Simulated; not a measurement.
**Pb wire along [111], 6 atoms a period: bands by functional and under strain**

What gap, if any, does the Pb wire along [111], 6 atoms a period have, and how does it change with the functional and under strain?

Calculated with an electronic-structure code; DFT PBE, plane waves, PAW; relaxation of a wire's period, in the first sound run; inputs show where later runs differ.

### 1. The starting structure

The cell holds 6 atoms: 6 Pb. Its edges and angles: a = 10.357 Å, b = 10.907 Å, c = 8.712 Å, α = 90.0°, β = 90.0°, γ = 90.0°. Vacuum lies along a and b. The structure's axis is c.

### 2. Relaxation of atoms and period

Band widths follow the bond lengths, so the wire is relaxed first. The atoms and the third cell vector are free; the box across stays fixed as vacuum. A Fermi-Dirac smearing is set since the result may be a metal. The pressure printed is a third of the stress's trace over the whole box, vacuum included; only the stress along the axis is relaxed.

Input file input.yaml:

```yaml
crystal:
  lattice:
    - [10.357, 0.0, 0.0]
    - [0.0, 10.907, 0.0]
    - [0.0, 0.0, 8.7122155621]
  atoms:
    - { symbol: Pb, position: [0.32828039, 0.499998982, 0.0] }
    - { symbol: Pb, position: [0.671695193, 0.499998982, 0.0] }
    - { symbol: Pb, position: [0.499987791, 0.405862698, 0.333333333] }
    - { symbol: Pb, position: [0.671695193, 0.688271551, 0.333333333] }
    - { symbol: Pb, position: [0.499987791, 0.594135266, 0.666666667] }
    - { symbol: Pb, position: [0.671695193, 0.311726414, 0.666666667] }
kpoints:
  mp_grid: { grid: [1, 1, 10] }
scf:
  occupations: { method: fermi_dirac, width: 0.05 }
hamiltonian:
  xc: pbe
relax:
  cell: { fix: [a, b, alpha, beta, gamma] }
  max_steps: 60
```

Command:

```bash
$ dft run input.yaml --threads 8 --pin off --max-ram 16384MiB --backend cpu --events-out ev --progress --plain --runs-dir out
```

Numbers of over 12 decimals in the logs are rounded to 6 here.

The program printed:

```text
Engine: dft, x86_64-unknown-linux-gnu
Pseudopotentials: kind: paw
Pseudopotential: Pb, paw, valence charge 14, recommended cutoff 420 eV (normal), Pb.paw
Functional definition: PBE
  parameter kappa = 0.804
  parameter beta = 0.066725
  exchange = pbe_x(kappa = kappa, mu = beta*pi^2/3)
  correlation = pbe_c(beta = beta)
Crystal: 6 atoms, lattice volume = 984.165 Å³
Basis set: ecut = 420 eV, 19263 PW (Γ), exchange–correlation on 144×150×120 points (8 copies of the dense FFT grid, shifted against one another)
Bands: 51, of which v1, the nominal top of the filled ones, is band 42 counted from 1 (41 counted from 0)
Symmetry: 2 space group operations
Space group: P2 (ITA 3), of the structure as read, at distance tolerance 9.9e-5 Å
k-points: 6 of 10
Non-local potential: Pb, projectors of the file, l = 0: 2, l = 1: 2, l = 2: 2, l = 3: 2
PAW form: soft (Blöchl's): semilocal exchange-correlation on the pseudo side does not see the compensation charge
PAW one-centre angular grid: Pb, 590 points (default); XC on 64 Gauss nodes
Initial density: superposition of atomic densities (neutral atoms: chi_scale 0, normalization atom), corrected by the library's trained network
Initial wavefunctions: pseudopotential atomic-orbital guess
Functional: x = pbe(κ = 0.804, μ = 0.219515), c = pbe(β = 0.066725)
SCF iter   1: F=—  HF=-71432.964363 eV  |F-HF|=—  |Δ(HF+E_count)|=         —  Δρ=1.06e-3  dr2=2.71e-2  ethr=1.77e-3  ⟨swp⟩=10.7  Hψ=1348  notcnv=0
preconditioner: auto → LDOS  [insulator: Δε(μ)=0.127 eV  Ē_g=14.709 eV  σ=0.050 eV  W_gap=0.54  n_scr=86 (ndim 8)  ℏωp=10.8 eV  f_vac=0.625  D(μ)=5.77/eV (n_scr^D=18)  ε∞_Penn≈1.5  β→1.0]
SCF iter   2: F=—  HF=-71432.964310 eV  |F-HF|=—  |Δ(HF+E_count)|=   5.28e-5  Δρ=4.79e-4  dr2=3.26e-3  ethr=3.23e-5  ⟨swp⟩=2.0  Hψ=659  notcnv=0  defer=1
SCF iter   3: F=—  HF=-71432.964671 eV  |F-HF|=—  |Δ(HF+E_count)|=   3.61e-4  Δρ=2.82e-4  dr2=1.20e-3  ethr=3.88e-6  ⟨swp⟩=2.0  Hψ=559  notcnv=0  defer=1
SCF iter   4: F=—  HF=-71432.964377 eV  |F-HF|=—  |Δ(HF+E_count)|=   2.94e-4  Δρ=5.79e-5  dr2=7.79e-5  ethr=1.43e-6  ⟨swp⟩=2.0  Hψ=554  notcnv=0  defer=1
SCF iter   5: F=—  HF=-71432.964289 eV  |F-HF|=—  |Δ(HF+E_count)|=   8.73e-5  Δρ=1.62e-5  dr2=4.12e-6  ethr=9.28e-8  ⟨swp⟩=2.0  Hψ=521  notcnv=0  defer=1
SCF iter   6: F=—  HF=-71432.964289 eV  |F-HF|=—  |Δ(HF+E_count)|=   1.99e-7  Δρ=4.60e-6  dr2=2.92e-7  ethr=4.91e-9  ⟨swp⟩=2.0  Hψ=559  notcnv=0  defer=1
SCF iter   7: F=-71432.964289 eV  HF=-71432.964289 eV  |F-HF|=2.30e-9  |Δ(HF+E_count)|=   1.12e-8  Δρ=1.16e-6  dr2=2.17e-8  ethr=1.19e-10  ⟨swp⟩=5.0  Hψ=1165  notcnv=0
SCF 1 converged in 7 iterations: F = -71432.964289 eV  dr2 = 2.17e-8
  greatest PAW one-centre occupation: 0.979 electrons in one spin orbital (limit 2), on the Pb atom at site 0 (counted from 0), in its partial waves of l = 2
relax step   1: F+E_penalty+E_count = -71432.96428925 eV  Δ(F+E_penalty+E_count) = +0.000e0 eV  max|allowed force component| = 1.326e0 eV/Å  Δτ_max = 0.0000 Å  P = -1.329 GPa  Ω = 984.165 Å³  fix = [a, b, alpha, beta, gamma]  reactions: a -1.120, b -1.052 GPa; alpha +0.005 GPa/rad  (7 SCF iters, dr2 threshold 1.00e-7 eV, accepted)
Crystal: 6 atoms, lattice volume = 964.111 Å³
Basis set: ecut = 420 eV, 18843 PW (Γ), exchange–correlation on 144×150×120 points (8 copies of the dense FFT grid, shifted against one another)
Initial density: handed on by an earlier stage of this run
Initial wavefunctions: those handed on with the density
iter 1 solved again at ethr=6.41e-5 eV; its pass at ethr=3.10e-3 eV (dr2=5.39e-2 eV) is discarded
SCF iter   1: F=—  HF=-71433.993999 eV  |F-HF|=—  |Δ(HF+E_count)|=         —  Δρ=2.09e-3  dr2=5.26e-2  ethr=6.41e-5  ⟨swp⟩=1.7  Hψ=1821  notcnv=0
preconditioner: auto → LDOS  [insulator: Δε(μ)=0.148 eV  Ē_g=14.928 eV  σ=0.050 eV  W_gap=0.55  n_scr=86 (ndim 8)  ℏωp=11.0 eV  f_vac=0.636  D(μ)=4.40/eV (n_scr^D=10)  ε∞_Penn≈1.5  β→1.0]
SCF iter   2: F=—  HF=-71433.989824 eV  |F-HF|=—  |Δ(HF+E_count)|=   4.18e-3  Δρ=1.35e-3  dr2=2.71e-2  ethr=6.26e-5  ⟨swp⟩=2.7  Hψ=636  notcnv=0
SCF iter   3: F=—  HF=-71433.983465 eV  |F-HF|=—  |Δ(HF+E_count)|=   6.36e-3  Δρ=3.20e-4  dr2=1.42e-3  ethr=3.23e-5  ⟨swp⟩=2.0  Hψ=612  notcnv=0
SCF iter   4: F=—  HF=-71433.983442 eV  |F-HF|=—  |Δ(HF+E_count)|=   2.33e-5  Δρ=6.56e-5  dr2=6.02e-5  ethr=1.69e-6  ⟨swp⟩=2.0  Hψ=556  notcnv=0
SCF iter   5: F=—  HF=-71433.983373 eV  |F-HF|=—  |Δ(HF+E_count)|=   6.92e-5  Δρ=2.20e-5  dr2=5.54e-6  ethr=7.17e-8  ⟨swp⟩=2.0  Hψ=558  notcnv=0
SCF iter   6: F=-71433.983373 eV  HF=-71433.983373 eV  |F-HF|=2.07e-8  |Δ(HF+E_count)|=   3.27e-7  Δρ=5.53e-6  dr2=4.51e-7  ethr=7.14e-10  ⟨swp⟩=6.0  Hψ=1221  notcnv=0
SCF 2 converged in 6 iterations: F = -71433.983373 eV  dr2 = 4.51e-7
relax step   2: F+E_penalty+E_count = -71433.98337283 eV  Δ(F+E_penalty+E_count) = -1.019e0 eV  max|allowed force component| = 9.814e-1 eV/Å  Δτ_max = 0.1995 Å  P = -0.977 GPa  Ω = 964.111 Å³  energy of the carried Pulay correction = +5.361e-4 eV  fix = [a, b, alpha, beta, gamma]  reactions: a -0.763, b -0.702 GPa; alpha +0.003 GPa/rad  (6 SCF iters, dr2 threshold 6.00e-7 eV, accepted)
Crystal: 6 atoms, lattice volume = 943.397 Å³
Basis set: ecut = 420 eV, 18405 PW (Γ), exchange–correlation on 144×150×120 points (8 copies of the dense FFT grid, shifted against one another)
iter 1 solved again at ethr=7.38e-5 eV; its pass at ethr=3.10e-3 eV (dr2=6.20e-2 eV) is discarded
SCF iter   1: F=—  HF=-71434.538780 eV  |F-HF|=—  |Δ(HF+E_count)|=         —  Δρ=2.26e-3  dr2=5.74e-2  ethr=7.38e-5  ⟨swp⟩=2.0  Hψ=1693  notcnv=0
preconditioner: auto → LDOS  [metal: Δε(μ)=0.112 eV  Ē_g=15.161 eV  σ=0.050 eV  W_gap=0.42  n_scr=88 (ndim 8)  ℏωp=11.1 eV  f_vac=0.652  D(μ)=4.36/eV (n_scr^D=10)  β→1.0]
SCF iter   2: F=—  HF=-71434.535459 eV  |F-HF|=—  |Δ(HF+E_count)|=   3.32e-3  Δρ=1.45e-3  dr2=3.18e-2  ethr=6.83e-5  ⟨swp⟩=3.0  Hψ=644  notcnv=0
SCF iter   3: F=—  HF=-71434.527350 eV  |F-HF|=—  |Δ(HF+E_count)|=   8.11e-3  Δρ=3.17e-4  dr2=1.37e-3  ethr=3.78e-5  ⟨swp⟩=2.0  Hψ=612  notcnv=0
SCF iter   4: F=—  HF=-71434.527400 eV  |F-HF|=—  |Δ(HF+E_count)|=   4.94e-5  Δρ=7.41e-5  dr2=7.06e-5  ethr=1.64e-6  ⟨swp⟩=2.0  Hψ=558  notcnv=0
SCF iter   5: F=—  HF=-71434.527345 eV  |F-HF|=—  |Δ(HF+E_count)|=   5.48e-5  Δρ=2.49e-5  dr2=7.86e-6  ethr=8.41e-8  ⟨swp⟩=2.2  Hψ=537  notcnv=0
SCF iter   6: F=—  HF=-71434.527345 eV  |F-HF|=—  |Δ(HF+E_count)|=   1.38e-7  Δρ=7.42e-6  dr2=6.73e-7  ethr=9.36e-9  ⟨swp⟩=2.2  Hψ=522  notcnv=0
[...]
relax step  18: F+E_penalty+E_count = -71435.69327268 eV  Δ(F+E_penalty+E_count) = -2.000e-1 eV  max|allowed force component| = 2.391e-1 eV/Å  Δτ_max = 0.1950 Å  P = -0.353 GPa  Ω = 828.590 Å³  energy of the carried Pulay correction = +4.715e-3 eV  fix = [a, b, alpha, beta, gamma]  reactions: a -0.225, b -0.167 GPa; alpha +0.122 GPa/rad  (6 SCF iters, dr2 threshold 6.00e-7 eV, accepted)
relax step  19: F+E_penalty+E_count = -71435.93093844 eV  Δ(F+E_penalty+E_count) = -2.377e-1 eV  max|allowed force component| = 1.841e-1 eV/Å  Δτ_max = 0.1952 Å  P = -0.149 GPa  Ω = 804.238 Å³  energy of the carried Pulay correction = +5.589e-3 eV  fix = [a, b, alpha, beta, gamma]  reactions: a -0.021, b -0.023 GPa; alpha +0.033 GPa/rad  (6 SCF iters, dr2 threshold 6.00e-7 eV, accepted)
relax step  20: F+E_penalty+E_count = -71436.07363231 eV  Δ(F+E_penalty+E_count) = -1.427e-1 eV  max|allowed force component| = 1.180e-1 eV/Å  Δτ_max = 0.2000 Å  P = -0.127 GPa  Ω = 770.662 Å³  energy of the carried Pulay correction = +6.869e-3 eV  fix = [a, b, alpha, beta, gamma]  reactions: a -0.056, b -0.158 GPa; alpha -0.063 GPa/rad  (6 SCF iters, dr2 threshold 6.00e-7 eV, accepted)
relax step  21: F+E_penalty+E_count = -71436.03673425 eV  Δ(F+E_penalty+E_count) = +3.690e-2 eV  max|allowed force component| = 2.542e-1 eV/Å  Δτ_max = 0.1347 Å  P = +0.134 GPa  Ω = 739.791 Å³  energy of the carried Pulay correction = +8.131e-3 eV  fix = [a, b, alpha, beta, gamma]  (6 SCF iters, dr2 threshold 6.00e-7 eV, rejected (line search))
relax step  22: F+E_penalty+E_count = -71436.09427975 eV  Δ(F+E_penalty+E_count) = -2.065e-2 eV  max|allowed force component| = 5.468e-2 eV/Å  Δτ_max = 0.0656 Å  P = -0.070 GPa  Ω = 764.226 Å³  energy of the carried Pulay correction = +7.125e-3 eV  fix = [a, b, alpha, beta, gamma]  reactions: a -0.068, b -0.115 GPa; alpha +0.006 GPa/rad  (10 SCF iters, accepted)
relax step  23: F+E_penalty+E_count = -71436.09601237 eV  Δ(F+E_penalty+E_count) = -1.733e-3 eV  max|allowed force component| = 4.241e-2 eV/Å  Δτ_max = 0.0541 Å  P = -0.056 GPa  Ω = 764.627 Å³  energy of the carried Pulay correction = +7.109e-3 eV  fix = [a, b, alpha, beta, gamma]  reactions: a -0.092, b -0.061 GPa; alpha +0.012 GPa/rad  (6 SCF iters, dr2 threshold 1.87e-7 eV, accepted)
relax step  24: F+E_penalty+E_count = -71436.09759814 eV  Δ(F+E_penalty+E_count) = -1.586e-3 eV  max|allowed force component| = 1.629e-2 eV/Å  Δτ_max = 0.0218 Å  P = -0.049 GPa  Ω = 763.806 Å³  energy of the carried Pulay correction = +7.142e-3 eV  fix = [a, b, alpha, beta, gamma]  reactions: a -0.065, b -0.085 GPa; alpha +0.017 GPa/rad  (5 SCF iters, dr2 threshold 1.12e-7 eV, accepted)
relax step  25: F+E_penalty+E_count = -71436.09768616 eV  Δ(F+E_penalty+E_count) = -8.802e-5 eV  max|allowed force component| = 4.344e-3 eV/Å  Δτ_max = 0.0049 Å  P = -0.048 GPa  Ω = 763.771 Å³  energy of the carried Pulay correction = +7.143e-3 eV  fix = [a, b, alpha, beta, gamma]  reactions: a -0.072, b -0.073 GPa; alpha +0.010 GPa/rad  (5 SCF iters, dr2 threshold 1.66e-8 eV, accepted)
Basis set: ecut = 420 eV, 14989 PW (Γ), exchange–correlation on 144×150×96 points (8 copies of the dense FFT grid, shifted against one another)
Initial wavefunctions: pseudopotential atomic-orbital guess (no wavefunctions were taken with the density)
iter 1 solved again at ethr=2.06e-7 eV; its pass at ethr=3.10e-3 eV (dr2=1.73e-4 eV) is discarded
SCF iter   1: F=—  HF=-71436.095289 eV  |F-HF|=—  |Δ(HF+E_count)|=         —  Δρ=8.18e-5  dr2=8.53e-6  ethr=2.06e-7  ⟨swp⟩=4.2  Hψ=2262  notcnv=0
SCF iter   2: F=—  HF=-71436.095292 eV  |F-HF|=—  |Δ(HF+E_count)|=   3.50e-6  Δρ=1.78e-5  dr2=1.69e-6  ethr=1.01e-8  ⟨swp⟩=2.0  Hψ=559  notcnv=0
SCF iter   3: F=—  HF=-71436.095228 eV  |F-HF|=—  |Δ(HF+E_count)|=   6.44e-5  Δρ=4.87e-6  dr2=1.37e-7  ethr=2.01e-9  ⟨swp⟩=2.0  Hψ=559  notcnv=0
SCF iter   4: F=—  HF=-71436.095228 eV  |F-HF|=—  |Δ(HF+E_count)|=   4.27e-8  Δρ=7.56e-7  dr2=3.08e-9  ethr=1.63e-10  ⟨swp⟩=2.0  Hψ=561  notcnv=0
SCF iter   5: F=—  HF=-71436.095228 eV  |F-HF|=—  |Δ(HF+E_count)|=  3.20e-10  Δρ=1.57e-7  dr2=2.19e-10  ethr=3.67e-12  ⟨swp⟩=2.0  Hψ=559  notcnv=0
SCF iter   6: F=-71436.095228 eV  HF=-71436.095228 eV  |F-HF|=0.00e0  |Δ(HF+E_count)|=  5.82e-11  Δρ=2.38e-8  dr2=4.47e-12  ethr=1.00e-12  ⟨swp⟩=5.3  Hψ=1346  notcnv=0
SCF 26 converged in 6 iterations: F = -71436.095228 eV  dr2 = 4.47e-12
relax step  26: F+E_penalty+E_count = -71436.09522803 eV  Δ(F+E_penalty+E_count) = +2.458e-3 eV  max|allowed force component| = 4.364e-3 eV/Å  Δτ_max = 0.0000 Å  P = -0.052 GPa  Ω = 763.771 Å³  fix = [a, b, alpha, beta, gamma]  reactions: a -0.075, b -0.076 GPa; alpha +0.010 GPa/rad  stress off target by 5.01e-3 GPa on what of the cell is left free  SCF on the basis re-selected at this cell (its energy is not comparable with the rows above)  (6 SCF iters)
basis re-selected at this cell: Δ(F+E_penalty+E_count) = +2.458e-3 eV, ΔP = -0.004 GPa vs the last step (what re-selecting the basis moved, of the pressure what is left beyond the Pulay correction that the steps carried, after the strain that the cell walked since its last selection, with what the two solves' SCF thresholds leave and, on support functions, any second-order correction that the steps lacked; it is no measure of the basis error at this ecutwfc). The dense FFT grid was sized anew with the basis: this SCF ran on 72×75×48 points, the steps before it on 72×75×60, so part of this shift can come from that change (see relax.cell in the input reference). [rest of the remark cut]
SCF converged after 6 iterations
Free energy (F): -71436.095228 eV
Harris-Foulkes:  -71436.095228 eV  (|F-HF|=0.00e0)
Internal energy: -71436.074303 eV  (E = F + TS)
E sigma→0 (E₀):  -71436.084766 eV
Entropy (-TS):   -0.020925 eV (-3.487 meV/atom)
Fermi energy:    -0.281911 eV
--- Per-component energies (eV) ---
  E_band       = -1149.738990
  E_kinetic    = 1731.009405
  E_local      = -19845.838886  (includes V_loc(G=0)·N_el)
  E_nonlocal   = 2097.328259
  E_hartree    = 8834.809491
  E_xc         = -1318.598107
  E_vxc        = -786.715787  (∫ρ·V_xc dr)
  E_paw        = -62437.267953  (= ΣΔE_a)
  E_vpaw       = -2015.141259  (= ΣTr[D̂ρ^β])
  E_aug_tail   = 0.000283  (compensation charges beyond the density's cutoff)
  E_ewald      = -497.516794
  E_smearing   = -0.020925  (= −TS)
  E_closure    = -0.000000  (closes the sum)
  Σ components = -71436.095228   (vs F -71436.095228, Δ=0.00e0)
--- Forces (eV/Å), atoms counted from 1 ---
  atom   1  Pb     0.00018103     0.00000000     0.00000000
  atom   2  Pb    -0.00059207     0.00000000     0.00000000
  atom   3  Pb    -0.00003079    -0.00436353     0.00201680
  atom   4  Pb     0.00023630     0.00256641    -0.00062392
  atom   5  Pb    -0.00003079     0.00436353    -0.00201680
  atom   6  Pb     0.00023630    -0.00256641     0.00062392
  max |Σ_I F_I| component: 1.49e-8 eV/Å
--- Stress (GPa, compression-positive) ---
       -0.074995       0.000000       0.000000
        0.000000      -0.076403      -0.010040
        0.000000      -0.010040      -0.005009
  P = ⅓ Tr σ = -0.0521 GPa (-0.521 kbar)
--- Relaxed structure (25 steps of the walk, 24 accepted, 1 SCFs on fresh bases) ---
  F+E_penalty+E_count = -71436.09522803 eV   max|allowed force component| = 4.364e-3 eV/Å   (the final SCF, on the basis selected at the relaxed cell)
  cell:  # Å, volume = 763.7713 Å³
    - [10.357, 0.0, 0.0]
    - [0.0, 10.907, 0]
    - [0.0, 0, 6.761204]
  atoms:
    - { symbol: Pb, position: [0.380658, 0.5, 0] }
    - { symbol: Pb, position: [0.733797, 0.5, 0] }
    - { symbol: Pb, position: [0.557231, 0.386167, 0.326964] }
    - { symbol: Pb, position: [0.557212, 0.692164, 0.216123] }
    - { symbol: Pb, position: [0.557231, 0.613833, 0.673036] }
    - { symbol: Pb, position: [0.557212, 0.307836, 0.783877] }
```

Run time: 54 s. Hardware: 8 threads of Intel Xeon Platinum 8488C (Sapphire Rapids), shared host; peak memory 1.6 GiB.

Step by step (22 of 26):

| step | energy less that of the first step (eV) | largest force component (eV/Å) | pressure (GPa) | volume (Å³) |
| --- | --- | --- | --- | --- |
| 1 | 0.0000 | 1.3257 | -1.33 | 984.17 |
| 2 | -1.0191 | 0.9814 | -0.98 | 964.11 |
| 3 | -1.5631 | 0.2387 | -0.33 | 943.40 |
| 5 | -2.0814 | 0.0967 | -0.12 | 878.88 |
| 6 | -2.1147 | 0.1041 | 0.05 | 858.26 |
| 7 | -2.1187 | 0.0424 | 0.01 | 863.08 |
| 8 | -2.1196 | 0.0183 | -0.04 | 865.65 |
| 9 | -2.1198 | 0.0073 | -0.03 | 865.06 |
| 11 | -2.1201 | 0.0073 | -0.03 | 864.95 |
| 12 | -2.1214 | 0.0186 | -0.03 | 865.42 |
| 13 | -2.1278 | 0.0501 | -0.03 | 866.90 |
| 14 | -2.1688 | 0.1306 | -0.03 | 860.88 |
| 15 | -2.2428 | 0.1551 | -0.08 | 857.74 |
| 16 | -2.3626 | 0.1847 | -0.16 | 851.99 |
| 18 | -2.7290 | 0.2391 | -0.35 | 828.59 |
| 19 | -2.9666 | 0.1841 | -0.15 | 804.24 |
| 20 | -3.1093 | 0.1180 | -0.13 | 770.66 |
| 21 | -3.0724 | 0.2542 | 0.13 | 739.79 |
| 22 | -3.1300 | 0.0547 | -0.07 | 764.23 |
| 24 | -3.1333 | 0.0163 | -0.05 | 763.81 |
| 25 | -3.1334 | 0.0043 | -0.05 | 763.77 |
| 26* | -3.1309 | 0.0044 | -0.05 | 763.77 |

Relaxation steps marked * repeat the geometry before them on a plane-wave basis chosen anew for their cell, so energy and pressure can jump there. Other such steps can lie between the rows shown. Relaxation step 21 was tried and not accepted.

Forces are held to the 2 operations that the run works with; a distortion that breaks them can't arise in this run.

| cell as run | before | after | change |
| --- | --- | --- | --- |
| c (Å) | 8.712 | 6.761 | -22.4 % |

The atoms that moved most (Å, along periodic axes as changes of fractional coordinates times the final cell, across vacuum about the mean position):

| atom | dx | dy | dz | length |
| --- | --- | --- | --- | --- |
| Pb6 | -1.186 | -0.042 | 0.792 | 1.427 |
| Pb4 | -1.186 | 0.042 | -0.792 | 1.427 |
| Pb2 | 0.643 | 0.000 | 0.000 | 0.643 |
| Pb5 | 0.593 | 0.215 | 0.043 | 0.632 |
| Pb3 | 0.593 | -0.215 | -0.043 | 0.632 |
| Pb1 | 0.542 | 0.000 | 0.000 | 0.542 |

This step gave:

```
energy at zero smearing    : -71436.0848 eV
cell length along the wire : 6.761 Å
```

The cell's length comes to 6.761 Å with spin left out. That is -22 % against the start, more than a small adjustment. 2 contacts a cell pass between under 1.1 and over 1.27 times the sum of covalent radii, so the wire has rearranged from the shape that names it.

(Part 1 of 4 ends here.)

[Logs are printed without paths, hosts, clocks, repeated set-up lines and the standing remarks that a program may print on its own settings, such as how far it seeks lower states.]

[Hosts, paths, dates, database ids (printed as entryN), source tags and the programs' standing remarks are cut or masked in the printed files.]
